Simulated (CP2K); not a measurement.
Two runs for the Cl L₂,₃ edge of trans-1,2-dichloroethylene. Run A: CP2K XAS_TDP, all-electron GAPW, PBEh(45%), aug-pc-1, TDA, ZORA, spin–orbit coupling. Run B differs in one setting.

First lines with a strength over 0.0003. A:

| atom | energy (eV) | states | strength, one atom |
| --- | --- | --- | --- |
| Cl1 (bonded to C), 2 alike | 199.36 | 2 | 0.0074 |
|  | 200.88 | 2 | 0.0050 |
|  | 201.85 | 2 | 0.0007 |
|  | 201.98 | 2 | 0.0004 |
|  | 202.02 | 1 | 0.0018 |

B:

| atom | energy (eV) | states | strength, one atom |
| --- | --- | --- | --- |
| Cl1 (bonded to C), 2 alike | 199.47 | 2 | 0.0119 |
|  | 200.76 | 1 | 0.0004 |
|  | 200.86 | 2 | 0.0013 |
|  | 201.00 | 2 | 0.0087 |
|  | 201.43 | 1 | 0.0009 |

Question: Which was it: the basis, GW2X switched on, the functional?

The basis (basis from aug-pc-1 to pc-2; the lines alone don't name the new value). A basis moves diffuse and continuum lines far more than the leading valence line. The lowest line over the strength cut lies at 199.47 eV, against 199.36 eV (PBEh(45%), aug-pc-1).

What the underlying runs cost (CP2K, PBEh(45%), all-electron, C2H2Cl2, 6 atoms), all on 2 threads of Arm Neoverse V2, shared host:

| run | basis | wall time |
| --- | --- | --- |
| core-level spectrum | aug-pc-1 | 39 s |
| core-level spectrum (altered settings) | pc-2 | 46 s |

[Hosts, paths, dates, database ids (printed as entryN), source tags and the programs' standing remarks are cut or masked in the printed files.]
